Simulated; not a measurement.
# MoTe2/MoTe2 (multilayer of trigonal-prismatic sheets): band gap by G0W0 on HSE06, part 2 of 2

Wanted: the gap of MoTe2/MoTe2 (multilayer of trigonal-prismatic sheets) with a many-body correction, and the time that it takes.

HSE06, then G0W0 on it, plane waves, PAW. Known limits of the many-body steps: finite bands, screening cutoff and k mesh; no spin-orbit coupling in G0W0.

So far. Step 2 (The starting point: HSE06): Over mesh and listed points the gap is 1.051 eV, from k = Γ to k = (0.200, 0.200, 0.000). The least direct gap found is 1.725 eV, at k = (0.333, 0.333, 0.000). On the 6×6×1 mesh alone the same run gives 1.172 eV, so that mesh misses an edge of HSE06: 1.172 − 1.051 = +0.121 eV.

In doubt: masses and optical values from hybrid runs of this build are listed as unsure (step 3), which bears on the screening that GW takes from such a start.

## (3) One-shot GW

G0W0 replaces the xc potential by a self-energy built once from the orbitals of the start. Levels are corrected in the window of bands that the input names, at points of the mesh.

This step: G0W0 on HSE06, plane waves, PAW.

Input file input.yaml:

```yaml
crystal:
  lattice:
    - [3.4387698212, 0.0, 0.0]
    - [-1.7193849106, 2.9780620229, 0.0]
    - [0.0, 0.0, 43.8]
  atoms:
    - { symbol: Mo, position: [0.3333333333, 0.6666666667, 0.4238334462] }
    - { symbol: Te, position: [0.6666666667, 0.3333333333, 0.4653560059] }
    - { symbol: Te, position: [0.6666666667, 0.3333333333, 0.3824001195] }
    - { symbol: Mo, position: [0.6666666667, 0.3333333333, 0.5761665538] }
    - { symbol: Te, position: [0.3333333333, 0.6666666667, 0.6175998805] }
    - { symbol: Te, position: [0.3333333333, 0.6666666667, 0.5346439941] }
  periodic: [true, true, false]
kpoints:
  mp_grid: { grid: [9, 9, 1] }
hamiltonian:
  xc: hse06
scf:
  occupations: { method: fixed }
gw:
  n_empty_bands: 277
  ecut_chi: 42
  qp_bands: [v2, c2]
  qp_kpoints: band_edges
  screening: { model: contour_deformation }
```

The run is started by

```sh
> dft run input.yaml --threads 3 --pin off --max-ram 92160MiB --backend cuda --events-out ev --progress --plain --runs-dir out --devices 1 --max-vram 13GiB
```

Numbers of over 12 decimals in the logs are rounded to 6 here.

What it wrote:

```text
GPUs: using 1 of 1 available (devices: 1).
[...]
GPU FFT provider: cuFFT
GPU libraries: cuBLAS 13.8.2, cuFFT 12.4.0, cuSOLVER 12.3.4
Crystal: 6 atoms, lattice volume = 448.550 Å³
Basis set: ecut = 420 eV, 8715 PW (Γ)
Bands: 56, of which v1, the nominal top of the filled ones, is band 46 counted from 1 (45 counted from 0)
Symmetry: 12 space group operations
[...]
k-points: 12 of 81
[...]
GPU buffer pool allocated for 172800 grid points (all kernels)
[...]
SCF iter   1: F=—  HF=-37833.142959 eV  |F-HF|=—  |Δ(HF+E_count)|=         —  Δρ=2.93e-3  dr2=1.17e-1  ethr=1.77e-3  ⟨swp⟩=13.4  Hψ=3064  notcnv=0
[...]
SCF iter   6: F=-37833.151800 eV  HF=-37833.151812 eV  |F-HF|=1.23e-5  |Δ(HF+E_count)|=   1.39e-4  Δρ=1.07e-4  dr2=4.82e-5  ethr=1.15e-6  ⟨swp⟩=4.2  Hψ=1579  notcnv=0  defer=11
SCF 1 stopped early in 6 iterations: F = -37833.151800 eV  dr2 = 4.82e-5
[...]
GPU FFT provider: cuFFT
GPU libraries: cuBLAS 13.8.2, cuFFT 12.4.0, cuSOLVER 12.3.4
[...]
GPU buffer pool allocated for 172800 grid points (all kernels)
[...]
Frozen-core exchange: fock
SCF iter   1: F=—  HF=-37855.007553 eV  |F-HF|=—  |Δ(HF+E_count)|=         —  Δρ=5.83e-3  dr2=3.42e-1  ethr=5.23e-7  ⟨swp⟩=11.8  Hψ=3711  notcnv=0
[...]
SCF iter   8: F=-37854.966767 eV  HF=-37854.966767 eV  |F-HF|=1.09e-7  |Δ(HF+E_count)|=   9.78e-6  Δρ=5.97e-6  dr2=1.00e-6  ethr=1.01e-8  ⟨swp⟩=3.8  Hψ=1866  notcnv=0
SCF 2 stopped early in 8 iterations: F = -37854.966767 eV  dr2 = 1.00e-6
hybrid outer 1: dexx = +1.659e-2 eV, tail = 2.17e-4 eV
GPU FFT provider: cuFFT
GPU libraries: cuBLAS 13.8.2, cuFFT 12.4.0, cuSOLVER 12.3.4
GPU buffer pool allocated for 172800 grid points (all kernels)
[...]
Frozen-core exchange: fock
SCF iter   1: F=—  HF=-37854.966994 eV  |F-HF|=—  |Δ(HF+E_count)|=         —  Δρ=3.79e-5  dr2=1.50e-5  ethr=1.18e-6  ⟨swp⟩=2.6  Hψ=1497  notcnv=0
[...]
SCF iter   4: F=-37854.966994 eV  HF=-37854.966994 eV  |F-HF|=2.40e-10  |Δ(HF+E_count)|=   2.21e-8  Δρ=1.43e-6  dr2=5.56e-9  ethr=1.43e-10  ⟨swp⟩=3.7  Hψ=1730  notcnv=0
SCF 3 converged in 4 iterations: F = -37854.966994 eV  dr2 = 5.56e-9
[...]
NSCF: frozen V_eff on 12 k-points
Exchange-term sweep: 0 of 12 (spin, k) points
Exchange-term sweep: 1 of 12 (spin, k) points
Exchange-term sweep: 2 of 12 (spin, k) points
Exchange-term sweep: 3 of 12 (spin, k) points
Exchange-term sweep: 4 of 12 (spin, k) points
Exchange-term sweep: 5 of 12 (spin, k) points
Exchange-term sweep: 6 of 12 (spin, k) points
Exchange-term sweep: 7 of 12 (spin, k) points
Exchange-term sweep: 8 of 12 (spin, k) points
Exchange-term sweep: 9 of 12 (spin, k) points
Exchange-term sweep: 10 of 12 (spin, k) points
Exchange-term sweep: 11 of 12 (spin, k) points
Exchange-term sweep: 12 of 12 (spin, k) points
G₀W₀ screening: q 1/12
[... further progress lines ...]
[...]
Free energy (F): -37854.966994 eV
Frozen-core exchange: fock
[...]
Internal energy: -37854.966994 eV  (E = F + TS)
E sigma→0 (E₀):  -37854.966994 eV
Fermi energy:    -4.832372 eV
[...]
--- Band table (eV; the first three rows and the last of 12) ---
  k-point 0: bands = [... 42 lower, -6.0505, -6.0110, -6.0110, -4.8324, -1.2595, -1.2595, -1.0555, -1.0555]
  k-point 1: bands = [... 42 lower, -6.2036, -6.0046, -5.9730, -4.9898, -1.8866, -1.8031, -1.7736, -1.6483]
  k-point 2: bands = [... 42 lower, -6.3115, -6.2837, -6.1700, -5.8391, -3.0159, -2.7684, -2.2826, -2.2741]
  k-point 11: bands = [... 42 lower, -7.2696, -7.2696, -5.2983, -5.0509, -3.3284, -3.3284, -3.3129, -2.5018]
  the weakly bound empty levels are not read free of the cell's end (exact_exchange)
  guard bands above this table: 6 of the run's 56 bands. The solve was not asked for them (output.publish_guard_bands: true or output.eigenvalues: true publishes all)
--- G₀W₀: contour deformation, 7 samples at zero and on the imaginary axis and 2 off it, 81 q-points, 277 empty bands' worth ---
  eigenvalues of the whole cell's RPA ε∞ on this k-mesh (on a slab, of 1 + 4πα/V) = 1.2754, 5.5564, 5.5564; static W/v taken at q = 0 is 0.342928
  gw.qp_kpoints: band_edges: 10 of 12 stored k-points solved, in 1 pass; an edge of the gap read off the rows below is read off those points alone
    valence top: of the k-points left out ik 5 came nearest to being solved in a further pass, in band 46 (counted from 1, as in the quasiparticle table): it holds the edge there only if its correction is more favourable than any solved in that band by at least 0.540 eV; those differ by 0.142 eV
    conduction bottom: of the k-points left out ik 2 came nearest to being solved in a further pass, in band 47 (counted from 1, as in the quasiparticle table): it holds the edge there only if its correction is more favourable than any solved in that band by at least 0.630 eV; those differ by 0.169 eV
    ik  band        ε_KS         Σx   Σc(E_QP)       V_xc       Z   E_QP_lin       E_QP  E_QP is
     0    45     -6.0110   -19.8227     1.2739   -19.2546  0.7538    -5.3128    -5.3051  root
     0    46     -4.8324   -18.0588     0.8292   -17.7547  0.7676    -4.3107    -4.3073  root
     0    47     -1.2595   -12.5709    -3.3628   -16.5290  0.7553    -0.6543    -0.6643  root
     0    48     -1.2595   -12.5709    -3.3628   -16.5290  0.7553    -0.6543    -0.6643  root
     1    45     -5.9730   -17.9289     1.3143   -17.1209  0.7557    -5.4713    -5.4667  root
     1    46     -4.9898   -17.7940     0.9659   -17.3361  0.7716    -4.4853    -4.4819  root
     1    47     -1.8866   -12.8119    -3.3628   -16.7815  0.7601    -1.2688    -1.2798  root
     1    48     -1.8031   -12.3800    -3.3548   -16.3328  0.7553    -1.1944    -1.2051  root
     3    45     -5.8350   -17.9079     1.4131   -17.0272  0.7591    -5.3076    -5.3026  root
     3    46     -5.6767   -18.1682     1.3109   -17.4164  0.7591    -5.1228    -5.1177  root
     3    47     -3.2446   -13.6684    -3.3517   -17.6590  0.7510    -2.5963    -2.6057  root
     3    48     -2.8987   -13.4604    -3.4690   -17.5500  0.7475    -2.2676    -2.2782  root
     4    45     -5.5252   -16.8015     1.3275   -15.9063  0.7740    -5.0959    -5.0929  root
     4    46     -5.2430   -17.1159     1.2133   -16.3726  0.7755    -4.7762    -4.7730  root
     4    47     -3.0109   -15.7912    -3.4659   -20.0215  0.7354    -2.2308    -2.2464  root
     4    48     -2.9241   -15.5818    -3.4927   -19.8232  0.7358    -2.1598    -2.1754  root
     6    45     -5.8745   -18.6997     1.3184   -17.9865  0.7444    -5.2760    -5.2693  root
     6    46     -5.7251   -18.7669     1.2669   -18.1117  0.7489    -5.1197    -5.1134  root
     6    47     -3.5785   -13.1276    -2.9690   -16.7161  0.7625    -2.9516    -2.9591  root
     6    48     -3.0860   -13.0950    -3.1876   -16.9044  0.7568    -2.4550    -2.4642  root
     7    45     -5.6169   -17.6216     1.1396   -16.9891  0.7548    -5.1140    -5.1097  root
     7    46     -5.4432   -17.8201     1.1123   -17.2358  0.7582    -4.9196    -4.9152  root
     7    47     -3.4190   -13.9307    -3.1842   -17.7750  0.7528    -2.7496    -2.7589  root
     7    48     -2.9598   -14.1291    -3.3365   -18.1302  0.7464    -2.2835    -2.2953  root
     8    45     -5.5206   -16.8654     1.0483   -16.2524  0.7597    -5.0884    -5.0853  root
     8    46     -5.2673   -17.3707     0.9789   -16.8802  0.7616    -4.7824    -4.7789  root
     8    47     -3.0333   -15.4056    -3.4914   -19.6318  0.7370    -2.2842    -2.2984  root
     8    48     -2.9138   -15.4818    -3.5585   -19.7716  0.7344    -2.1673    -2.1826  root
     9    45     -5.6851   -18.2300     1.0961   -17.7005  0.7447    -5.1240    -5.1185  root
     9    46     -5.5152   -18.3660     1.0594   -17.8854  0.7485    -4.9416    -4.9363  root
     9    47     -3.6846   -13.4620    -2.9678   -17.0640  0.7603    -3.0429    -3.0506  root
     9    48     -3.0456   -13.2775    -3.2134   -17.1114  0.7542    -2.4161    -2.4252  root
    10    45     -5.4916   -17.5634     0.8651   -17.2019  0.7478    -4.9920    -4.9880  root
    10    46     -5.2639   -17.9807     0.7750   -17.7506  0.7492    -4.7232    -4.7190  root
    10    47     -3.2794   -14.4514    -3.2736   -18.4089  0.7480    -2.5850    -2.5956  root
    10    48     -3.0042   -15.0875    -3.5018   -19.2969  0.7380    -2.2830    -2.2966  root
    11    45     -5.2983   -17.6322     0.6936   -17.4466  0.7473    -4.7941    -4.7904  root
    11    46     -5.0509   -18.1221     0.5845   -18.0948  0.7477    -4.4976    -4.4937  root
    11    47     -3.3284   -15.1783    -3.3443   -19.2505  0.7421    -2.5884    -2.6005  root
    11    48     -3.3284   -15.1783    -3.3443   -19.2505  0.7421    -2.5884    -2.6005  root
```

The job ended after 7.2 min (1 × NVIDIA H100 80GB HBM3 (shared by 6 runs) with 3 threads of AMD EPYC 7R13 (Zen 3), shared host; peak memory 6.6 GiB; 11 min of CPU time).

Numbers from this step:

```yaml
bands_summed: 323
plane_waves_in_the_screening_matrix: 257
q_points_in_the_mesh: 81
g0w0_gap_over_the_corrected_points: 1.257 eV
k_of_the_valence_top: 0, 0, 0
k_of_the_conduction_bottom: 0.2222, 0.2222, 0
starting_gap_on_the_mesh: 1.148 eV
z_at_the_valence_top: 0.7676
z_at_the_conduction_bottom: 0.7603
least_direct_g0w0_gap_over_the_corrected_points: 1.886 eV
```

Over 10 of 12 irreducible mesh points the G0W0 gap is 1.257 eV, from k = Γ to k = (0.222, 0.222, 0.000). The HSE06 gap of this run on the mesh is 1.148 eV. The two states that bound the G0W0 gap lie that far apart at the start, so the correction of the gap is 1.257 − 1.148 = +0.109 eV. The start of this run differs from the step before in mesh (6×6×1 and 9×9×1).

Labels follow the order of the start: v1 is the top filled band, c1 the lowest empty one; levels that stay degenerate share a row, the window can cut a multiplet, doubted levels are not marked in this list, bands outside the window were not corrected, and the list may be a part of the corrected levels. The levels before and after the correction (eV, zero at the valence-band top of each column):

```tsv
	conduction bottom	valence top
HSE06	1.15	0.00
G0W0	1.26	0.00
```

```tsv
	level	occupation	energy (eV)
HSE06	Γ v2	2	-1.179
HSE06	Γ v1	2	0.000
HSE06	Γ c1-c2	0	3.573
HSE06	(0.222 0.222 0) v2	2	-0.853
HSE06	(0.222 0.222 0) v1	2	-0.683
HSE06	(0.222 0.222 0) c1	0	1.148
HSE06	(0.222 0.222 0) c2	0	1.787
G0W0	Γ v2	2	-0.998
G0W0	Γ v1	2	0.000
G0W0	Γ c1-c2	0	3.643
G0W0	(0.222 0.222 0) v2	2	-0.811
G0W0	(0.222 0.222 0) v1	2	-0.629
G0W0	(0.222 0.222 0) c1	0	1.257
G0W0	(0.222 0.222 0) c2	0	1.882
```

The parts of the quasiparticle energy for the two states that bound the G0W0 gap, in eV on the run's own scale (QP = start + Σx + Σc − Vxc, with Σc at the quasiparticle energy):

```tsv
edge	k	band	start	Σx	Σc	Vxc	Z	QP
valence top	Γ	46	−4.832	−18.059	0.829	−17.755	0.768	−4.307
conduction bottom	(0.222, 0.222, 0.000)	47	−3.685	−13.462	−2.968	−17.064	0.760	−3.051
```

For a hybrid start, Vxc holds its share of exact exchange.

## (4) The runs together

Each gap is the least one over the points named; times are wall times on shared hosts, not benchmarks. A G0W0 time includes the run's own self-consistent start. Runs with listed points see these and the mesh alone, so an edge that moves elsewhere is missed.

```tsv
level	mesh	files, cutoff	bands summed, screening	points	gap (eV)	valence top	conduction bottom	least direct gap (eV)	time
HSE06	6×6×1	soft_2 PAW, 420 eV	-	mesh and listed points	1.051	Γ	(0.200, 0.200, 0.000)	1.725	45 s
G0W0@HSE06	9×9×1	soft_2 PAW, 420 eV	323, 42 eV	10 of 12 irreducible mesh points	1.257	Γ	(0.222, 0.222, 0.000)	1.886	7.2 min
```

## (5) Results

```
HSE06 gap over mesh and listed points                : 1.051 eV, from k = Γ to k = (0.200, 0.200, 0.000)
G0W0@HSE06 gap over 10 of 12 irreducible mesh points : 1.257 eV, from k = Γ to k = (0.222, 0.222, 0.000)
GW settings                                          : 9×9×1 mesh, 277 empty bands, screening to 42 eV
known limits                                         : finite bands, screening cutoff and k mesh; no spin-orbit coupling in G0W0
```

In words: Over 10 of 12 irreducible mesh points the G0W0 gap is 1.257 eV, from k = Γ to k = (0.222, 0.222, 0.000). The HSE06 gap of this run on the mesh is 1.148 eV. The two states that bound the G0W0 gap lie that far apart at the start, so the correction of the gap is 1.257 − 1.148 = +0.109 eV. The valence state moves by −4.307 − (−4.832) = +0.525 eV and the conduction state by −3.051 − (−3.685) = +0.634 eV, on the run's own scale; how far single levels stand from their limit in bands is not shown. Over mesh and listed points, HSE06 puts the conduction bottom at k = (0.200, 0.200, 0.000), where no G0W0 correction was computed. The G0W0 gap over the whole zone is therefore not known from this run; at its settings it can only be equal to or under the 1.257 eV found, and no correction is carried over from another point. For the start itself the gap is 1.051 eV over mesh and listed points and 1.148 eV on the mesh of the G0W0 run, in runs that differ in mesh (6×6×1 and 9×9×1). No second run with other bands and screening cutoff is shown, so the distance to the basis limit is not known. On another start, G0W0@PBEsol runs of this series (9×9×1 mesh, soft_2 PAW; not shown as steps) give 1.083 eV with 284 bands and 38 eV and 1.153 eV with 642 bands and 70 eV. G0W0 on other starts in this series, not shown as steps and not all at these settings: 1.083 eV on PBEsol (9×9×1, soft_2 PAW, 284 bands, 38 eV). Two runs of this series at another level, not shown as steps, test spin-orbit coupling. PBEsol+SOC against PBEsol: 0.657 − 0.648 = +0.009 eV, with the same mesh, set of files (read in its fully relativistic form for the spin-orbit run) and cutoff, and both edges at the same k points. The spin-orbit run sees mesh and listed points alone, so its gap is an upper bound: the coupling can move an edge off these points, and the change over the zone, its sign included where it is small, is not known. What spin-orbit coupling does to the G0W0 levels was not computed, so no sum with the G0W0 gap is formed. The G0W0 runs are scalar-relativistic. No pair of G0W0 runs that differ in the mesh alone is shown (9×9×1 is a supercell whose nearest images lie 31 Å apart), so the error from the mesh is not known here. G0W0 is shown with one set of atomic data (soft_2 PAW), so the error from the files is not known here.

[Paths, hosts, dates, memory and timing lines, banners, echoed tables and standing remarks are left out of the program output.]

[Logs are printed without paths, hosts, clocks, repeated set-up lines and the standing remarks that a program may print on its own settings, such as how far it seeks lower states.]

[Runs of the session that timed out or met a known fault of the program may be left out.]

[Cells called generated may have been cut or substituted from an entry of the Crystallography Open Database or the Materials Project.]

[Hosts, paths, dates, database ids (printed as entryN), source tags and the programs' standing remarks are cut or masked in the printed files.]
